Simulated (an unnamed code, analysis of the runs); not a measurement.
# Scatterers in a linear Rh chain, part 3 of 5

Wanted: T(E), conductance and thermopower of the chain with each of a few defects.

unnamed code; DFT PBEsol, plane waves, PAW; relaxation of a chain's period (the session's first sound run).

So far, conductance of the lead as this run defines it (G₀): step 3 (bands of the perfect wire) 4.87.

## Step 5: Transmission between the leads, defect one Rh replaced by Mg

This step: DFT PBEsol, plane waves, PAW; transmission of a junction in a chain (unnamed code).

The cell is now read as a scatterer between two semi-infinite leads, named by two sites one period apart. The scattering states in its self-consistent potential are matched to the leads' states at each energy. One point across is taken, as for a wire in vacuum.

The input, input.yaml:

```yaml
crystal:
  lattice:
    - [7.5, 0.0, 0.0]
    - [0.0, 7.5, 0.0]
    - [0.0, 0.0, 26.5206145564]
  atoms:
    - { symbol: Rh, position: [0.5, 0.5, 0.0], spin: 0.34 }
    - { symbol: Rh, position: [0.5, 0.5, 0.083389893], spin: 0.34 }
    - { symbol: Rh, position: [0.5, 0.5, 0.166779786], spin: 0.34 }
    - { symbol: Rh, position: [0.5, 0.5, 0.250169679], spin: 0.34 }
    - { symbol: Rh, position: [0.5, 0.5, 0.3293344802], spin: 0.28 }
    - { symbol: Rh, position: [0.5, 0.5, 0.4099633137], spin: 0.39 }
    - { symbol: Mg, position: [0.5, 0.5, 0.5] }
    - { symbol: Rh, position: [0.5, 0.5, 0.5900366863], spin: 0.39 }
    - { symbol: Rh, position: [0.5, 0.5, 0.6706655198], spin: 0.28 }
    - { symbol: Rh, position: [0.5, 0.5, 0.749830321], spin: 0.34 }
    - { symbol: Rh, position: [0.5, 0.5, 0.833220214], spin: 0.34 }
    - { symbol: Rh, position: [0.5, 0.5, 0.916610107], spin: 0.34 }
magnetization:
  spin_polarized: true
kpoints:
  mp_grid: { grid: [1, 1, 5] }
scf:
  occupations: { method: fermi_dirac, width: 0.05 }
hamiltonian:
  xc: pbesol
output:
  transmission:
    e_range: [-2, 2]
    de: 0.035
    kmesh: [1, 1]
    reduced_basis: true
    leads: [[11, 0]]
  dos: { projected: true, e_range: [-4, 3] }
  write_potential: true
  write_density: true
  volumetric_format: npy
  elf: true
```

Command:

```console
dft run input.yaml --threads 4 --pin off --max-ram 8192MiB --backend cpu --events-out ev --progress --plain --runs-dir out
```

Numbers of over 12 decimals in the logs are rounded to 6 here.

Output:

```text
[...]
Crystal: 12 atoms, lattice volume = 1491.785 Å³
Basis set: ecut = 420 eV, 29233 PW (Γ)
Bands: 121, of which v1, the nominal top of the filled ones, is band 99 counted from 1 (98 counted from 0)
Symmetry: 16 space group operations
[...]
k-points: 3 of 5
[...]
Starting moments: Σ|m| = 3.72 μB on 11 of 12 sites
[...]
SCF iter   1: F=—  HF=-71595.844398 eV  |F-HF|=—  |Δ(HF+E_count)|=         —  Δρ=1.82e-2 (↑1.82e-2 ↓1.45e-2)  dr2=6.19e0  dr2_m=5.87e-1  M=5.930 μB ∫|m|=5.989 μB  β_m=0.30  ethr=3.10e-3  ⟨swp⟩=6.7  Hψ=2557  notcnv=0  defer=8
[...]
SCF iter  34: F=-71595.419281 eV  HF=-71595.419281 eV  |F-HF|=7.28e-10  |Δ(HF+E_count)|=   1.86e-9  Δρ=2.15e-7 (↑1.41e-7 ↓2.15e-7)  dr2=1.16e-9  dr2_m=2.17e-10  M=3.388 μB ∫|m|=3.456 μB  ethr=9.96e-12  ⟨swp⟩=2.0  Hψ=1314  notcnv=0
SCF 1 converged in 34 iterations: F = -71595.419281 eV  dr2 = 1.16e-9
[...]
transmission: 66 of 396 steps passed
transmission: 99 of 396 steps passed
[...]
transmission: 396 of 396 steps passed
WARN: The output density's exchange-correlation potential varies sharply where the density is thin. Do not read a vacuum level from v_tot or v_xc, or from such a field of the output density. On a cell that repeats whose density bears no net charge and no dipole along the vacuum's axis use v_es (v_loc + v_h of the components); under efield.dipole_correction with no amplitude use v_es + v_field, which holds any externa [...]
SCF converged after 34 iterations
Magnetization: 3.3884 μB (100.1942 up, 96.8058 down)
Absolute magnetization: 3.4417 μB (∫|ρ↑−ρ↓|, with the PAW one-centre terms)
[...]
Per-site moments (μB) at R_I (Å): [(0.268960, 0.912265), (0.282701, 0.912265), (0.198027, 0.912265), (0.116523, 0.866043), (0.210981, 0.866043), (0.288785, 0.882060), (0.00635083, 0.984979), (0.288785, 0.882060), (0.210981, 0.866043), (0.116523, 0.866043), (0.198027, 0.912265), (0.282701, 0.912265)]
Free energy (F): -71595.419281 eV
[...]
Internal energy: -71595.112330 eV  (E = F + TS)
E sigma→0 (E₀):  -71595.265805 eV
Entropy (-TS):   -0.306951 eV (-25.579 meV/atom)
Fermi energy:    -2.269715 eV
[...]
--- Band table (eV; the first three rows and the last of 6) ---
  k-point 0 ↑: bands = [... 95 lower, -2.5347, -2.4973, -2.4890, -2.4882, -2.2269, -2.2269, -1.8809, -1.8547, ... 18 higher]
  k-point 1 ↑: bands = [... 95 lower, -2.5362, -2.5037, -2.4884, -2.4875, -2.2552, -2.2552, -2.0809, -1.8644, ... 18 higher]
  k-point 2 ↑: bands = [... 95 lower, -2.5317, -2.4875, -2.4865, -2.4860, -2.2997, -2.2997, -2.2983, -1.8548, ... 18 higher]
  k-point 2 ↓: bands = [... 95 lower, -2.3144, -2.3080, -2.2493, -2.2471, -2.1874, -2.1014, -2.1014, -1.6783, ... 18 higher]
--- Transmission ---
  basis      : 497 plane waves across, 33 finite elements along
  points     : 1, standing for a mesh of 1 x 1
[...]
crystal 0  : Rh1, at the sites [11, 0], period 2.2116 Å, over 15.48 Å; its Hamiltonian steps by up to 79.2 meV: too much for a lead, lay more layers or, if its atoms are ordered, name the step of that order
[...]
filled         : 74.4 meV over the level at which it is neutral
    channels       : 4.000000e0 up, 4.000000e0 down
[...]
junction   : crystal 0 to crystal 0, 0.41 to 24.72 Å
    transmission   : 1.067553e0 up, 1.050627e0 down
    error estimate : 2.305521e-4 up, 2.679820e-4 down from the reduction of the transverse basis, at the most 2.232704e-3 at 1.115000 eV
    conductance    : 1.4610e14 S/m² at 300 K (1.4623e14 on every other energy)
    error estimate : 0.1 % from the energy spacing and 0.0 % from band edges of the leads and from resonances (wavevectors taken as independent; lower de), 0.0 % from the reduction of the transverse basis, 1.9 % from the steps of its leads' Hamiltonians or their offsets (lay more layers), 0.1 % from the distance to neutral
    resistance     : 5.1191e-3 Ω µm² beyond half of each lead's own
```

The job ended after 2.2 min (4 threads of Intel Xeon Platinum 8259CL at 2.50GHz (Skylake/Cascade Lake), shared host; peak memory 3.4 GiB).

This step gave:

* energy at zero smearing: -71595.2658 eV
* total moment: 3.388 μB
* absolute moment: 3.442 μB
* transmission at the energy nearest the Fermi level, spin up: 1.068
* transmission at the energy nearest the Fermi level, spin down: 1.051
* channels at the energy nearest the Fermi level, spin down: 4
* step of the lead's Hamiltonian: 79.2 meV
* conductance of the junction: 1.061 G₀

Table of transmission by energy, zero at the Fermi level:

```csv
energy (eV),spin up,spin down
-2.000,0.850,0.790
-1.790,0.995,0.950
-1.720,1.01,0.985
-1.615,0.983,1.01
-1.405,0.798,0.935
-1.230,0.927,0.866
-1.195,0.917,0.895
-0.985,1.01,0.729
-0.845,0.997,1.02
-0.810,0.985,1.00
-0.600,0.962,0.866
-0.390,1.03,0.903
-0.215,1.05,0.990
-0.005,1.07,1.05
0.205,1.07,1.08
0.415,1.07,1.11
0.590,1.07,1.12
0.800,1.09,1.15
1.010,1.17,1.17
1.185,1.35,1.20
1.395,0.938,1.18
1.605,0.918,0.944
1.815,0.896,0.925
```

Table of open channels of the lead by energy, zero at the Fermi level:

```csv
energy (eV),spin up,spin down
-2.000,3,3
-1.790,3,3
-1.615,5,3
-1.405,5,5
-1.195,5,5
-0.985,6,6
-0.810,6,6
-0.600,6,6
-0.390,6,6
-0.215,4,6
-0.005,4,4
0.205,4,4
0.415,4,4
0.590,4,4
0.800,4,4
1.010,4,4
1.185,3,4
1.395,1,3
1.605,1,1
1.815,1,1
```

Projected DOS an atom over height of the atomic layer and energy from the Fermi level. Layers: Rh Rh Rh Rh Rh Rh Mg Rh Rh Rh Rh Rh (hydrogen named only where alone); broadened by a Gaussian of 0.15 eV, since few k-points sample the long cell.

Values in states/eV, 22 rows by 12 columns, each cell a mean:
```
1.49 1.62 1.44 1.07 0.81 0.45 0.14 0.45 0.81 1.07 1.44 1.62
1.50 1.67 1.98 1.71 1.39 0.83 0.11 0.83 1.39 1.71 1.98 1.67
0.58 0.86 1.69 1.99 1.85 1.14 0.15 1.14 1.85 1.99 1.69 0.86
0.93 0.80 1.00 1.31 1.47 1.08 0.18 1.08 1.47 1.31 1.00 0.80
1.54 1.05 0.53 0.80 1.20 1.25 0.15 1.25 1.20 0.80 0.53 1.05
2.42 2.31 1.67 1.47 2.17 2.90 0.17 2.90 2.17 1.47 1.67 2.31
2.57 3.64 3.51 2.14 2.95 5.29 0.18 5.29 2.95 2.14 3.51 3.64
2.55 3.56 4.07 2.17 2.35 5.32 0.20 5.32 2.35 2.17 4.07 3.56
3.00 3.53 3.50 2.87 1.86 4.35 0.32 4.35 1.86 2.87 3.50 3.53
3.33 3.22 3.43 3.55 2.04 3.16 0.39 3.16 2.04 3.55 3.43 3.22
3.93 3.41 4.17 2.66 2.29 2.28 0.22 2.28 2.29 2.66 4.17 3.41
4.73 2.96 3.16 2.51 2.77 2.44 0.32 2.44 2.77 2.51 3.16 2.96
2.73 1.55 1.69 3.69 4.75 1.92 0.65 1.92 4.75 3.69 1.69 1.55
0.48 1.02 0.54 2.25 2.28 1.40 0.59 1.40 2.28 2.25 0.54 1.02
0.08 1.67 0.09 1.71 0.30 1.85 0.31 1.85 0.30 1.71 0.09 1.67
0.26 0.88 0.22 0.96 0.17 1.16 0.49 1.16 0.17 0.96 0.22 0.88
1.25 0.29 1.02 0.85 0.44 1.15 0.33 1.15 0.44 0.85 1.02 0.29
1.22 0.13 1.05 0.67 0.41 0.93 0.06 0.93 0.41 0.67 1.05 0.13
0.67 0.74 1.31 0.42 0.50 0.87 0.15 0.87 0.50 0.42 1.31 0.74
0.52 1.46 2.00 0.38 0.77 1.03 0.19 1.03 0.77 0.38 2.00 1.46
0.60 0.80 0.67 0.10 0.33 0.31 0.05 0.31 0.33 0.10 0.67 0.80
1.99 1.32 0.30 0.06 0.41 0.15 0.00 0.15 0.41 0.06 0.30 1.32
```
Columns: height of the atomic layer (Å) from 0 to 24.3 (not evenly spaced); rows upwards: energy from the Fermi level (eV) from -3.98 to 1.47.

Spin density in the ca plane at fractional y = 0.500, with atoms of Rh and Mg within 0.2 Å of it.

Ten even steps from '0' (-0.04 e/Å³) to '9' (0.22 e/Å³), each cell a mean:
```
11111111111111111111111111111111111111111111
11111111111111111111111111111111111111111111
11111111111111111111111111111111111111111111
11111111111111111111111111111111111111111111
11111111111111111111111111111111111111111111
11111111111111111111111111111111111111111111
11111111111111111112111111111111111111111111
23211122211122211133221111111123321112221112
37211124311245421366421111111135652125542114
26231104001247311489531111111136963125732101
27221115211256421377521111111135862125642113
35211123211233311244321111111124531123331113
22211111111111111122211111111112221111111111
11111111111111111111111111111111111111111111
11111111111111111111111111111111111111111111
11111111111111111111111111111111111111111111
11111111111111111111111111111111111111111111
11111111111111111111111111111111111111111111
11111111111111111111111111111111111111111111
11111111111111111111111111111111111111111111
```
Columns run along c (16.0 Å, from fractional 0.15 to 0.76 of the cell), rows up along a (7.5 Å). Atoms in or near the plane, at fractional coordinates: Rh at (0.17, 0.50), Rh at (0.25, 0.50), Rh at (0.33, 0.50), Rh at (0.41, 0.50), Mg at (0.50, 0.50), Rh at (0.59, 0.50), Rh at (0.67, 0.50), Rh at (0.75, 0.50).

Electrostatic potential energy in the ca plane at fractional y = 0.500, with atoms of Rh and Mg within 0.2 Å of it. With pseudopotentials it is smooth inside the atoms' cores, unlike the true potential.

Values in eV, 11 rows by 16 columns, each cell a mean:
```
  3   3   3   3   3   3   3   3   2   2   2   3   3   3   3   3
  3   3   3   3   3   3   3   3   2   2   2   3   3   3   3   3
  2   3   3   3   2   2   2   2   2   1   2   2   2   2   3   3
 -3   0  -2  -1  -2  -1  -1  -2  -1  -4   0  -2  -1  -2  -1  -1
-53 -16 -49 -25 -44 -30 -36 -37 -10 -34  -8 -46 -26 -40 -34 -35
-82 -31 -77 -46 -71 -52 -61 -61 -18 -70 -14 -74 -47 -66 -58 -59
-33  -9 -30 -15 -27 -18 -22 -22  -6 -19  -5 -28 -15 -24 -20 -21
  0   1   0   1   0   1   1   0   0  -2   1   0   1   0   1   1
  3   3   3   3   3   3   3   2   2   1   2   2   3   3   3   3
  3   3   3   3   3   3   3   3   2   2   2   3   3   3   3   3
  3   3   3   3   3   3   3   3   2   2   2   3   3   3   3   3
```
Columns run along c (16.0 Å, from fractional 0.15 to 0.76 of the cell; values clipped at the 3rd and 97th percentile), rows up along a (7.5 Å). Atoms in or near the plane, at fractional coordinates: Rh at (0.17, 0.50), Rh at (0.25, 0.50), Rh at (0.33, 0.50), Rh at (0.41, 0.50), Mg at (0.50, 0.50), Rh at (0.59, 0.50), Rh at (0.67, 0.50), Rh at (0.75, 0.50).

Valence density in the ca plane at fractional y = 0.500, with atoms of Rh and Mg within 0.2 Å of it. It is the smooth field of the valence electrons, not physical close to the nuclei.

Ten steps, logarithmic in the rise over the least value, from '0' (0 e/Å³) to '9' (22 e/Å³), each cell a mean:
```
00000000000000000000000000000000000000000000
00000000000000000000000000000000000000000000
00000000000000000000000000000000000000000000
00000000000000000000000000000000000000000000
00000000000000000000000000000000000000000000
00000000000000000000000000000000000000000000
11110111111111111111100000000011111111111111
44421234422244321244321111111124432124432234
67642467643477643577631147621246764347764357
88853578864688753688752279951358875468875468
78753578753578743688742168841257875357874468
56532356532356532456521124311135653235653246
22211122211122211122210000000112321112221112
00000000000000000000000000000000100000100000
00000000000000000000000000000000000000000000
00000000000000000000000000000000000000000000
00000000000000000000000000000000000000000000
00000000000000000000000000000000000000000000
00000000000000000000000000000000000000000000
00000000000000000000000000000000000000000000
```
Columns run along c (16.0 Å, from fractional 0.15 to 0.76 of the cell), rows up along a (7.5 Å). Atoms in or near the plane, at fractional coordinates: Rh at (0.17, 0.50), Rh at (0.25, 0.50), Rh at (0.33, 0.50), Rh at (0.41, 0.50), Mg at (0.50, 0.50), Rh at (0.59, 0.50), Rh at (0.67, 0.50), Rh at (0.75, 0.50).

By hand: the program gives 1.4610 × 10^14 S/m² over the cell's cross-section of 56.25 Å² = 5.625 × 10^-19 m², so one cell conducts 8.218 × 10^-5 S. Divided by G0 = 2e²/h = 7.748 × 10^-5 S this is 1.06 G0, a resistance of 12.2 kΩ.

The conductance is 1.06 G₀, with 4 spin-up and 4 spin-down channels open in the lead. The lead's Hamiltonian steps by 79.2 meV, which the program calls too much for a lead.

## Step 6: Landauer integrals

This step: Landauer integrals over the computed T(E), interpolated linearly between its energies (analysis of the runs above).

Conductance and thermopower are moments of T(E) over the thermal window; sliding the window along E stands for a gate that leaves T(E) rigid.

Numbers from this step:

```
conductance at 300 K, interpolated from T(E) : 1.061 G₀
thermopower at 300 K                         : -0.4175 μV/K
Lorenz number over L0                        : 1.003
spin polarisation of the transmission        : 0.7578 %
```

T(E) held rigid; rough near sharp steps of T(E). Table of conductance at 300 K by shift of the leads' level:

| shift of the leads' level (eV) | conductance at 300 K (G₀) |
| --- | --- |
| -1.6 | 0.986 |
| -1.4 | 0.866 |
| -1.2 | 0.834 |
| -1.0 | 0.843 |
| -0.8 | 0.984 |
| -0.6 | 0.918 |
| -0.4 | 0.961 |
| -0.2 | 1.03 |
| 0.0 | 1.06 |
| 0.2 | 1.08 |
| 0.4 | 1.09 |
| 0.6 | 1.10 |
| 0.8 | 1.12 |
| 1.0 | 1.17 |
| 1.2 | 1.27 |
| 1.4 | 1.05 |
| 1.6 | 0.934 |

T(E) held rigid; rough near sharp steps of T(E). Table of thermopower at 300 K by shift of the leads' level:

shift of the leads' level (eV), thermopower at 300 K (μV/K) and a bar from the least value:
```
    -1.65        0.7 #################
    -1.55        3.8 #####################
    -1.40        5.2 #######################
    -1.30       -0.8 ##############
    -1.20        7.1 ##########################
    -1.10        1.4 ##################
    -0.95      -10.5 
    -0.85       -0.6 ###############
    -0.75        3.3 #####################
    -0.65        1.8 ##################
    -0.50       -1.9 #############
    -0.40       -2.6 ############
    -0.30       -2.3 ############
    -0.15       -2.5 ############
    -0.05        0.1 ################
     0.05       -0.6 ###############
     0.15       -0.5 ###############
     0.30       -0.3 ###############
     0.40       -0.3 ###############
     0.50       -0.4 ###############
     0.65       -0.6 ###############
     0.75       -0.8 ##############
     0.85       -1.2 ##############
     0.95       -1.9 #############
     1.10       -3.4 ###########
     1.20        1.0 #################
     1.30        9.7 ##############################
     1.40        3.7 #####################
     1.55        3.7 #####################
     1.65        0.9 #################
```

The two levels move by half the bias each and T(E) is held rigid. Current from the zero-bias T(E) against bias:

| bias (V) | current from the zero-bias T(E) (μA) |
| --- | --- |
| 0.000 | 0 |
| 0.100 | 8.22 |
| 0.200 | 16.5 |
| 0.300 | 24.7 |
| 0.400 | 32.9 |
| 0.500 | 41.0 |
| 0.600 | 49.1 |
| 0.700 | 57.1 |
| 0.800 | 65.1 |
| 0.900 | 73.0 |
| 1.000 | 80.8 |
| 1.100 | 88.6 |
| 1.200 | 96.5 |
| 1.300 | 104 |
| 1.400 | 112 |
| 1.500 | 120 |
| 1.600 | 128 |
| 1.700 | 136 |
| 1.800 | 145 |
| 1.900 | 153 |
| 2.000 | 161 |

By hand, Mott's formula: S = −(π²k²T/3e) d ln T/dE, and π²k²T/3e = 7.33 μV/K × eV at 300 K. The computed T is 2.11 at -0.075 eV and 2.13 at +0.065 eV (both spins added), so d ln T/dE ≈ 0.0727 per eV and S ≈ -0.533 μV/K, against -0.418 from the integrals.

The thermopower is -0.418 μV/K. The Lorenz ratio is 1.00, where the Wiedemann-Franz law gives 1. Moving the level by up to 0.1 eV either way gives -0.61 to 0.14 μV/K.

(Part 3 of 5 ends here.)

[Logs are printed without paths, hosts, clocks, repeated set-up lines and the standing remarks that a program may print on its own settings, such as how far it seeks lower states.]

[Hosts, paths, dates, database ids (printed as entryN), source tags and the programs' standing remarks are cut or masked in the printed files.]
